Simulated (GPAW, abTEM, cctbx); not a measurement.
# (CdTe)2(HgTe)2: the scripts behind a bonding study

Short scripts, each with its output. The cell is a (CdTe)2(HgTe)2 superlattice along [001] of the zinc-blende type, started at the mean lattice constant and relaxed freely, with no substrate.

### 1. Build the all-electron density and subtract free atoms

```text
cell
1.0
     4.689045290    0.000000000    0.000000000
     0.000000000    4.689045290    0.000000000
     0.000000000    0.000000000   13.250970470
Hg Te Cd
2 4 2
Direct
0.500000000 0.000000000 0.374551840
0.000000000 0.500000000 0.625448160
0.000000000 0.000000000 0.000000000
0.500000000 0.500000000 0.248428020
0.000000000 0.000000000 0.500000000
0.500000000 0.500000000 0.751571980
0.500000000 0.000000000 0.875578020
0.000000000 0.500000000 0.124421980
```

```python
import numpy as np
from ase.io import read
from ase.units import Bohr
from gpaw import GPAW, PW, FermiDirac
from gpaw.calculator import GPAW as OldGPAW
from gpaw.mpi import serial_comm, world
from scipy.special import erfc
from scipy.spatial import cKDTree

atoms = read("cell.vasp")
atoms.calc = GPAW(mode=PW(450), xc="PBE", kpts={"size": (6, 6, 2), "gamma": True},
                 occupations=FermiDirac(0.1), maxiter=120, symmetry={"tolerance": 1e-5}, txt="scf.txt")
atoms.get_potential_energy()
rho = atoms.calc.get_all_electron_density(gridrefinement=2)
moments = atoms.get_magnetic_moments() if atoms.calc.get_number_of_spins() == 2 else np.zeros(len(atoms))
total = atoms.get_magnetic_moment() if moments.any() else 0.0
if world.rank == 0:
    free = OldGPAW(mode=PW(450), xc="PBE", txt=None, communicator=serial_comm)
    neutral = atoms.copy()
    neutral.set_initial_magnetic_moments(None)
    free.initialize(neutral)
    free.set_positions(neutral)
    drho = rho - free.get_all_electron_density(gridrefinement=2)
    # GPAW starts from confined atoms: exchange their smooth part for that of the datasets' free atoms
    h = np.stack(np.meshgrid(*[np.fft.fftfreq(n, 1 / n) for n in drho.shape], indexing="ij"), -1)
    gabs = np.linalg.norm(h @ atoms.cell.reciprocal(), axis=-1)
    tails = np.fft.fftn(free.get_pseudo_density(gridrefinement=2))
    g, form, v0 = np.linspace(0, gabs.max(), 1500), {}, 0
    for e in set(atoms.symbols):
        idx = atoms.symbols.search(e)
        d = free.setups[idx[0]].data
        r, w = d.rgd.r_g * Bohr, d.rgd.r_g**2 * d.rgd.dr_g
        j0 = np.sinc(2 * g[:, None] * r)
        smooth = sum(f * p**2 for f, p in zip(d.f_j, d.phit_jg)) + np.sqrt(4 * np.pi) * d.nct_g
        full = sum(f * p**2 for f, p in zip(d.f_j, d.phi_jg)) + np.sqrt(4 * np.pi) * d.nc_g
        phase = sum(np.exp(-2j * np.pi * h @ s) for s in atoms.get_scaled_positions()[idx])
        tails -= np.interp(gabs, g, j0 @ (smooth * w)) * phase * drho.size / atoms.get_volume()
        form[e] = j0 @ (full * w)
        v0 += 2 * np.pi / 3 * 14.3996 * (full * w * r**2).sum() * len(idx)  # V A^3
    tails *= 0.5 * erfc((gabs - 1.8) / 0.25)  # the tails differ at long wavelengths alone
    drho += np.fft.ifftn(tails).real  # crystal minus superposed spherical free atoms
    np.save("drho.npy", drho)
    dv = atoms.get_volume() / drho.size
    print("grid", drho.shape, " electrons %.3f" % (rho.sum() * dv), " moved by bonding %.3f e" % (abs(drho).sum() * dv / 2))
    pts = np.indices(drho.shape).reshape(3, -1).T / drho.shape @ atoms.cell
    shifts = (np.indices((3, 3, 3)).reshape(3, -1).T - 1) @ atoms.cell
    images = (atoms.positions[None] + shifts[:, None]).reshape(-1, 3)
    dist, idx = cKDTree(images).query(pts, k=4)
    out = drho.ravel()[dist[:, 0] > 0.5]
    print("deformation density beyond 0.5 A of the nuclei: max %.3f, min %.3f e/A^3" % (out.max(), out.min()))
    tie = dist < dist[:, :1] + 1e-4
    q = -np.bincount((idx % len(atoms))[tie], (drho.ravel()[:, None] / tie.sum(1, keepdims=True) * tie)[tie], len(atoms)) * dv
    print("atom        x       y       z   Voronoi charge  moment")
    for a, s, c, m in zip(atoms, atoms.get_scaled_positions(), q, moments):
        print("%-2s%-3d %7.4f %7.4f %7.4f %10.3f %10.2f" % (a.symbol, a.index + 1, *s, c, m))
    np.savez("free.npz", g=g, **form)
    print("mean inner potential of superposed free atoms %.3f V" % (v0 / atoms.get_volume()))
    print("total magnetic moment %.3f muB" % total)
```

```console
$ OMP_NUM_THREADS=1 mpirun -n 4 gpaw python run.py > gpaw.log
```

```text
grid (48, 48, 140)  electrons 464.000  moved by bonding 1.508 e
deformation density beyond 0.5 A of the nuclei: max 0.123, min -0.064 e/A^3
atom        x       y       z   Voronoi charge  moment
Hg1    0.5000  0.0000  0.3746      0.180       0.00
Hg2    0.0000  0.5000  0.6254      0.180       0.00
Te3    0.0000  0.0000  0.0000     -0.228       0.00
Te4    0.5000  0.5000  0.2484     -0.200       0.00
Te5    0.0000  0.0000  0.5000     -0.171       0.00
Te6    0.5000  0.5000  0.7516     -0.200       0.00
Cd7    0.5000  0.0000  0.8756      0.220       0.00
Cd8    0.0000  0.5000  0.1244      0.220       0.00
mean inner potential of superposed free atoms 13.704 V
total magnetic moment 0.000 muB
```

Time: 2.2 min on 4 cores of Arm Neoverse N1 (shared host), peak memory 1.2 GiB.

### 2. Fourier-transform the difference

```python
from cctbx import adptbx, crystal, miller, xray
from cctbx.eltbx import tiny_pse
import numpy as np

cs = crystal.symmetry(unit_cell=(4.689, 4.689, 13.251, 90, 90, 90), space_group_symbol='Hall: P -4 -2')  # P-4m2
atoms = [  # label, site, U (iso, or U11 U22 U33 U12 U13 U23 in A^2), occupancy
    ("Hg1", (0.5, 0, 0.37455), 0.0000, 1),
    ("Te1", (0, 0, 0), 0.0000, 1),
    ("Te2", (0.5, 0.5, 0.24843), 0.0000, 1),
    ("Te3", (0, 0, 0.5), 0.0000, 1),
    ("Cd1", (0.5, 0, 0.87558), 0.0000, 1),
]
xs = xray.structure(crystal_symmetry=cs)
for label, site, u, occ in atoms:
    u = adptbx.u_cif_as_u_star(cs.unit_cell(), u) if isinstance(u, tuple) else u
    xs.add_scatterer(xray.scatterer(label, site=site, u=u, occupancy=occ))
xs.scattering_type_registry(table="wk1995")
drho = np.load("drho.npy")
T = np.array([[1, 0, 0], [0, 1, 0], [0, 0, 1]])  # conventional axes in terms of the primitive ones
dF = np.fft.ifftn(drho) * 291.35102  # electrons a conventional cell, indexed by primitive hkl
ms = miller.build_set(cs, anomalous_flag=False, d_min=0.9).sort("resolution")
iam = ms.structure_factors_from_scatterers(xs, algorithm="direct").f_calc()
p1 = xs.expand_to_p1()
z = np.array([tiny_pse.table(sc.scattering_type).atomic_number() for sc in p1.scatterers()])
x = np.array(p1.sites_frac())
free = np.load("free.npz")
print("static structure factors of the conventional cell: F in electrons, V (Mott-Bethe) in volts")
print("   h  k  l      d  |F| table  |F| free   |F| DFT   change   |V| free  |V| DFT  change %")
for h, d, table in list(zip(ms.indices(), ms.d_spacings().data(), iam.data()))[:16]:
    df = dF[tuple(np.rint(np.linalg.solve(T, h)).astype(int))]
    phase = np.exp(2j * np.pi * x @ h)
    f = sum(np.interp(1 / d, free["g"], free[sc.scattering_type]) * p for sc, p in zip(p1.scatterers(), phase))
    fz = (z * phase).sum()
    c = 14.3996 * d * d / (np.pi * cs.unit_cell().volume())
    v0, v1 = abs(fz - f) * c, abs(fz - f - df) * c
    print("%4d%3d%3d %7.4f %9.3f %9.3f %9.3f %8.3f %9.3f %8.3f %8s" % (h + (d, abs(table), abs(f), abs(f + df), abs(f + df) - abs(f), v0, v1, "%.1f" % (100 * (v1 / v0 - 1)) if v0 > 0.02 else "-")))
```

```console
$ python run.py
```

```text
static structure factors of the conventional cell: F in electrons, V (Mott-Bethe) in volts
   h  k  l      d  |F| table  |F| free   |F| DFT   change   |V| free  |V| DFT  change %
   0  0  1 13.2510    43.516    43.518    43.510   -0.008     0.397    0.420      5.7
   0  0  2  6.6255     0.188     0.187     0.189    0.002     0.001    0.003        -
   1  0  0  4.6890     0.000     0.000     0.003    0.003     0.000    0.001        -
   1  0  1  4.4204    44.427    44.340    44.325   -0.015     0.460    0.465      1.2
   0  0  3  4.4170    42.670    42.581    42.584    0.002     0.398    0.398     -0.2
   1  0  2  3.8274   297.763   297.830   297.852    0.022     7.438    7.418     -0.3
   1  1  0  3.3156    48.831    48.689    48.109   -0.580     0.119    0.019    -84.2
   0  0  4  3.3128    48.881    48.738    48.164   -0.574     0.117    0.018    -84.7
   1  1  1  3.2165    43.015    43.002    43.015    0.014     0.441    0.439     -0.5
   1  0  3  3.2152    41.217    41.204    41.217    0.013     0.402    0.399     -0.8
   1  1  2  2.9651     0.221     0.221     0.221   -0.000     0.001    0.001        -
   1  0  4  2.7056     0.412     0.412     0.412   -0.000     0.002    0.002        -
   1  1  3  2.6517    45.500    45.539    45.530   -0.009     0.497    0.498      0.2
   0  0  5  2.6502    43.325    43.367    43.371    0.004     0.462    0.461     -0.1
   2  0  0  2.3445   373.473   373.439   373.099   -0.340     7.831    7.861      0.4
   1  1  4  2.3435   373.344   373.310   372.975   -0.335     7.827    7.856      0.4
```

Time: 0.99 s on 1 core of Arm Neoverse N1 (shared host), peak memory 0.08 GiB.

### 3. Propagate a plane wave with and without the bonding term

```python
import abtem
import numpy as np
from ase.build import make_supercell
from ase.io import read

abtem.config.set({"dask.lazy": False, "fft": "fftw", "diagnostics.progress_bar": False})
M = [[0, 1, 0], [0, 0, 1], [1, 0, 0]]  # rows: x, y and beam direction in the primitive cell's axes
unit = make_supercell(read("cell.vasp"), M)
unit.set_cell(list(unit.cell.lengths()) + [90, 90, 90], scale_atoms=True)
unit.positions[:, 2] += 0.5861  # keeps atomic planes off the slice boundaries
unit.wrap()
slab = unit * (1, 1, 132)
print(slab.get_chemical_formula(), "| box %.2f x %.2f x %.2f A" % tuple(slab.cell.lengths()))

# change of the potential by bonding, from the DFT deformation density (Poisson's equation term by term)
drho = np.load("drho.npy")
prim = read("cell.vasp")
h = np.stack(np.meshgrid(*[np.fft.fftfreq(n, 1 / n) for n in drho.shape], indexing="ij"), -1).reshape(-1, 3).astype(int)
g2 = ((h @ prim.cell.reciprocal()) ** 2).sum(1)
keep = (g2 > 0) & (g2 < 2.5**2)
shape = (134, 379, 28)
vg = np.zeros(shape, complex)
hm = h[keep] @ np.array(M).T
move = np.exp(-2j * np.pi * hm[:, 2] * (0.5861 / unit.cell[2, 2] - 0.5 / shape[2]))  # the same shift, sampled at mid-points
vg[tuple(hm.T % np.array(shape)[:, None])] = -14.3996 / np.pi * (np.fft.fftn(drho).ravel() / drho.size)[keep] / g2[keep] * move
dV = np.fft.ifftn(vg).real * vg.size
dV = dV.reshape(134, 379, 4, 7).mean(3) * unit.cell[2, 2] / 4  # V A, projected in each slice
dV = np.tile(dV.transpose(2, 0, 1), (132, 1, 1))


def build(atoms):
    p = abtem.Potential(atoms, gpts=(134, 379), slice_thickness=[slab.cell[2, 2] / 528] * 528,
                        parametrization="lobato", projection="infinite", exit_planes=44).build()
    p.array[:] += BONDING * dV
    return p


def potentials():
    yield build(slab)  # atoms at rest


for label, BONDING in (("IAM", 0.0), ("DFT", 1.0)):
    print("=====", label)
    potential = build(slab)
    print("grid", potential.gpts, "slices", potential.num_slices)
    thickness = potential.exit_thicknesses
    wave = abtem.PlaneWave(energy=200000)
    dp = np.mean([wave.multislice(p).diffraction_patterns(max_angle="valid").array for p in potentials()], axis=0)
    hkl = [(0, 0, 0), (0, 0, 1), (0, 0, 2), (0, 1, 0), (0, 1, 1), (0, 0, 3), (0, 1, 2)]
    nx, ny = dp.shape[-2:]
    print("intensity of each beam, fraction of the incident wave")
    print("  t (A)" + "".join("%9s" % " ".join(map(str, h)) for h in hkl) + "  diffuse    total")
    grid = np.zeros((nx, ny), bool)
    grid[nx // 2 % 1::1, ny // 2 % 1::1] = True
    for t, a in list(zip(thickness, dp))[1:]:
        idx = [np.rint(np.array(M) @ np.linalg.solve([[1, 0, 0], [0, 1, 0], [0, 0, 1]], h)).astype(int) for h in hkl]
        print("%7.1f" % t + "".join("%9.5f" % a[nx // 2 + i[0] * 1, ny // 2 + i[1] * 1] for i in idx) + "%9.4f%9.4f" % (a[~grid].sum(), a.sum()))
```

```console
$ python run.py
```

```text
Cd264Hg264Te528 | box 4.69 x 13.25 x 618.95 A
===== IAM
grid (134, 379) slices 528
intensity of each beam, fraction of the incident wave
  t (A)    0 0 0    0 0 1    0 0 2    0 1 0    0 1 1    0 0 3    0 1 2  diffuse    total
   51.6  0.76738  0.00053  0.00000  0.00000  0.00052  0.00053  0.00654   0.0000   0.9871
  103.2  0.76487  0.00007  0.00000  0.00000  0.00011  0.00008  0.01560   0.0000   0.9805
  154.7  0.72491  0.00103  0.00000  0.00000  0.00109  0.00100  0.01184   0.0000   0.9661
  206.3  0.60186  0.00070  0.00000  0.00000  0.00086  0.00082  0.01476   0.0000   0.9600
  257.9  0.53877  0.00238  0.00001  0.00000  0.00147  0.00211  0.02378   0.0000   0.9517
  309.5  0.47094  0.00281  0.00001  0.00001  0.00175  0.00204  0.01306   0.0000   0.9446
  361.1  0.42529  0.00347  0.00001  0.00000  0.00168  0.00287  0.01156   0.0000   0.9380
  412.6  0.36638  0.00375  0.00001  0.00001  0.00178  0.00260  0.00923   0.0000   0.9334
  464.2  0.36209  0.00496  0.00001  0.00000  0.00150  0.00221  0.00848   0.0000   0.9281
  515.8  0.34087  0.00497  0.00000  0.00001  0.00229  0.00217  0.00905   0.0000   0.9226
  567.4  0.33036  0.00331  0.00001  0.00001  0.00155  0.00063  0.00912   0.0000   0.9184
  619.0  0.35246  0.00437  0.00002  0.00000  0.00200  0.00071  0.01339   0.0000   0.9142
===== DFT
grid (134, 379) slices 528
intensity of each beam, fraction of the incident wave
  t (A)    0 0 0    0 0 1    0 0 2    0 1 0    0 1 1    0 0 3    0 1 2  diffuse    total
   51.6  0.76713  0.00055  0.00000  0.00000  0.00053  0.00053  0.00706   0.0000   0.9871
  103.2  0.76695  0.00010  0.00000  0.00000  0.00011  0.00009  0.01585   0.0000   0.9804
  154.7  0.72859  0.00122  0.00000  0.00000  0.00113  0.00104  0.01162   0.0000   0.9659
  206.3  0.60381  0.00090  0.00000  0.00000  0.00091  0.00088  0.01527   0.0000   0.9596
  257.9  0.54604  0.00296  0.00001  0.00000  0.00155  0.00224  0.02318   0.0000   0.9508
  309.5  0.47756  0.00363  0.00001  0.00001  0.00193  0.00224  0.01151   0.0000   0.9435
  361.1  0.43060  0.00446  0.00001  0.00000  0.00179  0.00310  0.00976   0.0000   0.9367
  412.6  0.37418  0.00517  0.00001  0.00000  0.00197  0.00290  0.00697   0.0000   0.9319
  464.2  0.36721  0.00671  0.00001  0.00000  0.00166  0.00242  0.00539   0.0000   0.9263
  515.8  0.34455  0.00682  0.00000  0.00001  0.00241  0.00236  0.00581   0.0000   0.9204
  567.4  0.33215  0.00512  0.00001  0.00000  0.00167  0.00067  0.00666   0.0000   0.9160
  619.0  0.35315  0.00651  0.00001  0.00001  0.00196  0.00066  0.01070   0.0000   0.9114
```

Time: 61 s.

[Outputs are excerpts: Python notices, other lines and further rows are left out; steps that failed or that the build refused (PBEsol, TPSS) are not shown.]

[Logs are printed without paths, hosts, clocks, repeated set-up lines and the standing remarks that a program may print on its own settings, such as how far it seeks lower states.]
